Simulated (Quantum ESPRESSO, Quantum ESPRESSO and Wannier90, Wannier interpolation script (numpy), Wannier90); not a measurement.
# Turning the moments of 2H RuFBr monolayer

Aim: see how the Hall vector of 2H RuFBr monolayer follows the direction of the moments.

Main program and level: Quantum ESPRESSO and Wannier90; PBE with U = 2 eV on Ru, plane waves, spinors with spin–orbit coupling; Wannier interpolation.

## 1. Set-up

The cell holds 3 atoms: 1 Ru, 1 F and 1 Br. Cell: a = 2.988 Å, b = 2.988 Å, c = 15.950 Å, α = 90.0°, β = 90.0°, γ = 120.0°. own sheet built from covalent radii, 13 A of vacuum; start for a relaxation. Vacuum lies along c.

 

## 2. Coarse relaxation

The built sheet is only a guess, so atoms and in-plane cell are relaxed first, cheaply: no spin–orbit coupling and a coarse mesh. The height of the cell is held.

Contents of relax.in:

```
&control
  calculation = 'vc-relax', prefix = 'w', outdir = './tmp', pseudo_dir = './pseudo', forc_conv_thr = 2e-03, etot_conv_thr = 1e-5, nstep = 45
/
&system
  ibrav = 0, nat = 3, ntyp = 3
  ecutwfc = 76
  occupations = 'smearing', smearing = 'fd', degauss = 0.003675
  nspin = 2
  starting_magnetization(1) = 0.188
/
&electrons
  conv_thr = 1e-09, mixing_beta = 0.4, electron_maxstep = 100
/
&ions
/
&cell
  cell_dofree = '2Dxy', press_conv_thr = 2.0
/
CELL_PARAMETERS angstrom
 2.9875300000 0.0000000000 0.0000000000
 -1.4937650000 2.5872770000 0.0000000000
 0.0000000000 0.0000000000 15.9500000000
ATOMIC_SPECIES
 Ru 1.0 Ru.upf
 F 1.0 F.upf
 Br 1.0 Br.upf
ATOMIC_POSITIONS crystal
 Ru 0.0000000000 0.0000000000 0.5201315600
 F 0.3333333300 0.6666666700 0.5822796600
 Br 0.3333333300 0.6666666700 0.3975887800
K_POINTS automatic
 6 6 1 0 0 0
HUBBARD ortho-atomic
 U Ru-4d 2.0
```

Command:

```console
OMP_NUM_THREADS=1 mpirun -n 4 pw.x -nk 4 -in relax.in > relax.out
```

What it wrote:

```text
[excerpt: banner, timings and solver notes left out]
Program PWSCF v.7.5 starts
     bravais-lattice index     =            0
     lattice parameter (alat)  =       5.6456  a.u.
     unit-cell volume          =     831.9792 (a.u.)^3
     number of atoms/cell      =            3
     number of atomic types    =            3
     number of electrons       =        30.00
     number of Kohn-Sham states=           19
[...]
Called by h_psi:
                                        0.00s GPU  (    2338 calls)
     General routines
     Parallel routines
     Hubbard U routines
=------------------------------------------------------------------------------=
   JOB DONE.
=------------------------------------------------------------------------------=
=------------------------------------------------------------------------------=
   JOB DONE.
=------------------------------------------------------------------------------=
[key lines of the parts left out:]
!    total energy              =    -282.72761572 Ry
total magnetization       =     4.00 Bohr mag/cell
the Fermi energy is    -0.6128 ev
convergence has been achieved in  17 iterations
```

It took 97 s on 4 MPI ranks of AMD EPYC 9R45, shared host; 6.4 min of CPU time.

Over 12 geometries the lattice constant goes from 2.988 to 3.308 Å and the thickness between the outer atoms from 2.95 to 3.15 Å; the total force ends at 0.0031 eV/Å.

## 3. Relaxation

A finer mesh and a tighter force limit carry the relaxation on; a new start also renews the basis for the changed cell.

Contents of relax.in:

```
&control
  calculation = 'vc-relax', prefix = 'w', outdir = './tmp', pseudo_dir = './pseudo', forc_conv_thr = 4e-04, etot_conv_thr = 1e-5, nstep = 45
/
&system
  ibrav = 0, nat = 3, ntyp = 3
  ecutwfc = 76
  occupations = 'smearing', smearing = 'fd', degauss = 0.003675
  nspin = 2
  starting_magnetization(1) = 0.188
/
&electrons
  conv_thr = 1e-09, mixing_beta = 0.4, electron_maxstep = 100
/
&ions
/
&cell
  cell_dofree = '2Dxy', press_conv_thr = 0.5
/
CELL_PARAMETERS angstrom
 3.3081915106 0.0000000000 0.0000000000
 -1.6540957553 2.8649778887 0.0000000000
 0.0000000000 0.0000000000 15.9500000000
ATOMIC_SPECIES
 Ru 1.0 Ru.upf
 F 1.0 F.upf
 Br 1.0 Br.upf
ATOMIC_POSITIONS crystal
 Ru -0.0000000000 -0.0000000000 0.5126914191
 F 0.3333333333 0.6666666667 0.5924526941
 Br 0.3333333333 0.6666666667 0.3948558867
K_POINTS automatic
 8 8 1 0 0 0
HUBBARD ortho-atomic
 U Ru-4d 2.0
```

What it wrote:

```text
[excerpt: banner, timings and solver notes left out]
[banner, memory and clock lines left out]
     bravais-lattice index     =            0
     lattice parameter (alat)  =       6.2516  a.u.
     unit-cell volume          =    1020.1621 (a.u.)^3
     number of atoms/cell      =            3
     number of atomic types    =            3
     number of electrons       =        30.00
[...]
total   stress  (Ry/bohr**3)                   (kbar)     P=        1.88
   0.00002383  -0.00000000   0.00000000            3.51       -0.00        0.00
  -0.00000000   0.00002383   0.00000000           -0.00        3.51        0.00
   0.00000000   0.00000000  -0.00000929            0.00        0.00       -1.37
     XML data file, charge density, pseudopotentials, collected wavefunctions
                                        0.00s GPU  (    2776 calls)
     Hubbard U routines
     Hubbard U routines
[key lines of the parts left out:]
!    total energy              =    -282.73459217 Ry
total magnetization       =     4.00 Bohr mag/cell
the Fermi energy is    -1.3661 ev
convergence has been achieved in  17 iterations
```

The job ended after 1.8 min (4 MPI ranks; 7.4 min of CPU time).

Over 12 geometries the lattice constant goes from 3.308 to 3.465 Å and the thickness between the outer atoms from 3.15 to 3.02 Å; the total force ends at 0.009 eV/Å.

## 4. Self-consistent run, Quantum ESPRESSO

Anomalous and spin Hall currents need spin–orbit coupling here, so the states are spinors from the start. The run fixes the density and the energy scale for the windows of the Wannier step. With the coupling on, the direction of the moments lowers the symmetry and decides which components may be finite.

Starting order: parallel moments, majority spin along (0.00, 0.00, 1.00).

Contents of scf.in:

```
&control
  calculation = 'scf', prefix = 'w', outdir = './tmp', pseudo_dir = './pseudo'
/
&system
  ibrav = 0, nat = 3, ntyp = 3
  ecutwfc = 71
  occupations = 'smearing', smearing = 'fd', degauss = 0.003675
  nbnd = 39
  noncolin = .true., lspinorb = .true.
  starting_magnetization(1) = 0.188, angle1(1) = 0.0000, angle2(1) = 0.0000
/
&electrons
  conv_thr = 1e-09, mixing_beta = 0.4, mixing_mode = 'plain', electron_maxstep = 100
/
CELL_PARAMETERS angstrom
 3.46534661 0.00000000 0.00000000
 -1.73267331 3.00107820 0.00000000
 0.00000000 0.00000000 15.95000000
ATOMIC_SPECIES
 Ru 1.0 Ru.upf
 F 1.0 F.upf
 Br 1.0 Br.upf
ATOMIC_POSITIONS crystal
 Ru -0.00000000 -0.00000000 0.51304213
 F 0.33333333 0.66666667 0.58800549
 Br 0.33333333 0.66666667 0.39895238
K_POINTS automatic
 7 7 1 0 0 0
HUBBARD ortho-atomic
 U Ru-4d 2.0
```

Command:

```console
OMP_NUM_THREADS=1 mpirun -n 4 pw.x -nk 4 -in scf.in > scf.out
```

What it wrote:

```text
[excerpt: banner, timings and solver notes left out]
[banner, memory and clock lines left out]
     bravais-lattice index     =            0
     lattice parameter (alat)  =       6.5486  a.u.
     unit-cell volume          =    1119.3896 (a.u.)^3
     number of atoms/cell      =            3
     number of atomic types    =            3
     number of electrons       =        30.00
[...]
Note: The following floating-point exceptions are signalling: IEEE_UNDERFLOW_FLAG IEEE_DENORMAL
Note: The following floating-point exceptions are signalling: IEEE_UNDERFLOW_FLAG IEEE_DENORMAL
Note: The following floating-point exceptions are signalling: IEEE_UNDERFLOW_FLAG IEEE_DENORMAL
Note: The following floating-point exceptions are signalling: IEEE_UNDERFLOW_FLAG IEEE_DENORMAL
Note: The following floating-point exceptions are signalling: IEEE_UNDERFLOW_FLAG IEEE_DENORMAL
[key lines of the parts left out:]
total magnetization       =    -0.00     0.00     3.97 Bohr mag/cell
!    total energy              =    -282.72608288 Ry
the Fermi energy is    -1.3336 ev
convergence has been achieved in  19 iterations
```

Elapsed: 34 s, on 4 MPI ranks.

This step gave:

| Item | Value |
| --- | --- |
| Fermi energy | -1.334 eV |
| magnetization | 0, 0, 3.97 μB |
| absolute magnetization | 3.98 μB |

The run ends ferromagnetic, in the typed pattern.

## 5. States on the Wannier mesh

This interface needs every point of a uniform mesh, without symmetry, and many empty states for the outer window.

Contents of nscf.in:

```
&control
  calculation = 'nscf', prefix = 'w', outdir = './tmp', pseudo_dir = './pseudo', verbosity = 'low'
/
&system
  ibrav = 0, nat = 3, ntyp = 3
  ecutwfc = 71
  occupations = 'smearing', smearing = 'fd', degauss = 0.003675
  nbnd = 102
  noncolin = .true., lspinorb = .true.
  starting_magnetization(1) = 0.188, angle1(1) = 0.0000, angle2(1) = 0.0000
  nosym = .true., noinv = .true.
/
&electrons
  conv_thr = 1e-09, mixing_beta = 0.4, mixing_mode = 'plain', electron_maxstep = 100, diago_full_acc = .true.
/
CELL_PARAMETERS angstrom
 3.46534661 0.00000000 0.00000000
 -1.73267331 3.00107820 0.00000000
 0.00000000 0.00000000 15.95000000
ATOMIC_SPECIES
 Ru 1.0 Ru.upf
 F 1.0 F.upf
 Br 1.0 Br.upf
ATOMIC_POSITIONS crystal
 Ru -0.00000000 -0.00000000 0.51304213
 F 0.33333333 0.66666667 0.58800549
 Br 0.33333333 0.66666667 0.39895238
K_POINTS crystal
25
 0.0000000000 0.0000000000 0.0000000000 0.04000000
 0.0000000000 0.2000000000 0.0000000000 0.04000000
 0.0000000000 0.4000000000 0.0000000000 0.04000000
 ... (the rest of the uniform mesh)
HUBBARD ortho-atomic
 U Ru-4d 2.0
```

Command:

```console
OMP_NUM_THREADS=1 mpirun -n 4 pw.x -nk 4 -in nscf.in > nscf.out
```

What it wrote:

```text
[excerpt: banner, timings and solver notes left out]
[banner, memory and clock lines left out]
     bravais-lattice index     =            0
     lattice parameter (alat)  =       6.5486  a.u.
     unit-cell volume          =    1119.3896 (a.u.)^3
     number of atoms/cell      =            3
     number of atomic types    =            3
     number of electrons       =        30.00
     number of Kohn-Sham states=          102
     kinetic-energy cutoff     =      71.0000  Ry
     charge density cutoff     =     284.0000  Ry
[...]
0.00s GPU  (     558 calls)
     Hubbard U routines
Note: The following floating-point exceptions are signalling: IEEE_DENORMAL
Note: The following floating-point exceptions are signalling: IEEE_DENORMAL
Note: The following floating-point exceptions are signalling: IEEE_DENORMAL
Note: The following floating-point exceptions are signalling: IEEE_DENORMAL
Note: The following floating-point exceptions are signalling: IEEE_DENORMAL
Note: The following floating-point exceptions are signalling: IEEE_DENORMAL
Note: The following floating-point exceptions are signalling: IEEE_DENORMAL
[key lines of the parts left out:]
the Fermi energy is    -1.2880 ev
```

The job ended after 2.1 min (4 MPI ranks; 8.5 min of CPU time).

## 6. The interface to Wannier90

Overlaps between neighbouring points give spreads and the position operator; the spin matrices serve the spin current.

Contents of pw2wan.in:

```
&inputpp
  outdir = './tmp', prefix = 'w', seedname = 'w'
  write_mmn = .true., write_amn = .true., write_spn = .true., spn_formatted = .true.
/
```

Command:

```console
OMP_NUM_THREADS=1 mpirun -n 4 pw2wannier90.x -in pw2wan.in > pw2wannier90.out
```

What it wrote:

```text
[excerpt: banner, timings and solver notes left out]
[banner, memory and clock lines left out]
     Reading nscf_save data
     ./tmp/w.save/
     IMPORTANT: XC functional enforced from input :
     Exchange-correlation= PBE
                           (   1   4   3   4   0   0   0)
     Any further DFT definition will be discarded
     Please, verify this is what you really want
     Reading collected, re-writing distributed wavefunctions
      Spin CASE ( non-collinear )
  Wannier mode is: standalone
  -----------------
  *** Reading nnkp
  -----------------
[...]
0.000000    0.000000    2.361376  2  1  1    1.000000
[... cut ...]
  *** Compute  A projections
  Number of local k points =       25
  AMN calculated
  ---------------
  *** Compute  M
  ---------------
  Number of local k points =       25
  MMN calculated
  ------------------
  *** Compute  Spin
  ------------------
  Number of local k points =       25
  SPIN calculated
  *** Orbital terms are not computed
  *** SHC terms are not computed
  ----------------
  *** Write bands
  ----------------
  *** Plot info is not printed
  *** Parity info is not printed
  ------------
  *** Stop pp
  ------------
     Internal routines:
     Internal routines:
```

Elapsed: 18 s, on 4 MPI ranks.

## 7. Wannier90

The subspace is chosen for smoothness across the zone with the frozen states kept; with no localisation steps the functions are the projections of the trial orbitals on that subspace.

Contents of w.win:

```
num_wann = 28
num_bands = 94
exclude_bands = 1-8
dis_win_max = 21.29
dis_froz_max = 1.88
dis_num_iter = 40
dis_conv_tol = 1e-7
dis_mix_ratio = 0.8
num_iter = 0
conv_tol = 1e-6
conv_window = 4
num_print_cycles = 50
guiding_centres = true
spinors = true
spn_formatted = true
write_u_matrices = true
begin projections
f=-0.000000,-0.000000,0.513042:s;d
f=0.333333,0.666667,0.588005:s;p
f=0.333333,0.666667,0.398952:s;p
end projections
begin unit_cell_cart
ang
 3.46534661 0.00000000 0.00000000
 -1.73267331 3.00107820 0.00000000
 0.00000000 0.00000000 15.95000000
end unit_cell_cart
begin atoms_frac
Ru -0.00000000 -0.00000000 0.51304213
F 0.33333333 0.66666667 0.58800549
Br 0.33333333 0.66666667 0.39895238
end atoms_frac
mp_grid = 5 5 1
begin kpoints
 0.0000000000 0.0000000000 0.0000000000
 0.0000000000 0.2000000000 0.0000000000
 0.0000000000 0.4000000000 0.0000000000
 ... (the rest of the uniform mesh)
end kpoints
```

Command:

```console
OMP_NUM_THREADS=1 mpirun -n 4 wannier90.x w > wannier90.out
```

What it wrote:

```text
[excerpt: banners, tables of k-points and intermediate centres left out]
                                    SYSTEM
                                    ------
                              Lattice Vectors (Ang)
                    a_1     3.465347   0.000000   0.000000
                    a_2    -1.732673   3.001078   0.000000
                    a_3     0.000000   0.000000  15.950000
                   Unit Cell Volume:     165.87643  (Ang^3)
                        Reciprocal-Space Vectors (Ang^-1)
                    b_1     1.813148   1.046821  -0.000000
[...]
 All done: wannier90 exiting
```

Wannier90's subspace iteration was stopped at its cap, which is common practice; the check of the interpolation is the first test of the model.

Read from the output:

```yaml
gauge_invariant_spread: 23.82 Å²
diagonal_spread: 0.03957 Å²
off_diagonal_spread: 6.905 Å²
total_spread: 30.77 Å²
```

Interpolated by postw90 (geninterp) along a path through the zone, the model misses the run's bands near the Fermi energy by 9.5 meV r.m.s. (38 meV at most).

[end of part 1 of 2]

[Logs and program files are shortened in this print: banners, set-up blocks, solver, clock and traceback lines can be left out without a mark of their own.]

[Logs are printed without paths, hosts, clocks, repeated set-up lines and the standing remarks that a program may print on its own settings, such as how far it seeks lower states.]

[Hosts, paths, dates, database ids (printed as entryN), source tags and the programs' standing remarks are cut or masked in the printed files.]

[Where a cell is said to come from a database of computed structures, the database is the Materials Project.]

[Lattice constants of own cells that a recipe calls measured were typed without a cited source.]
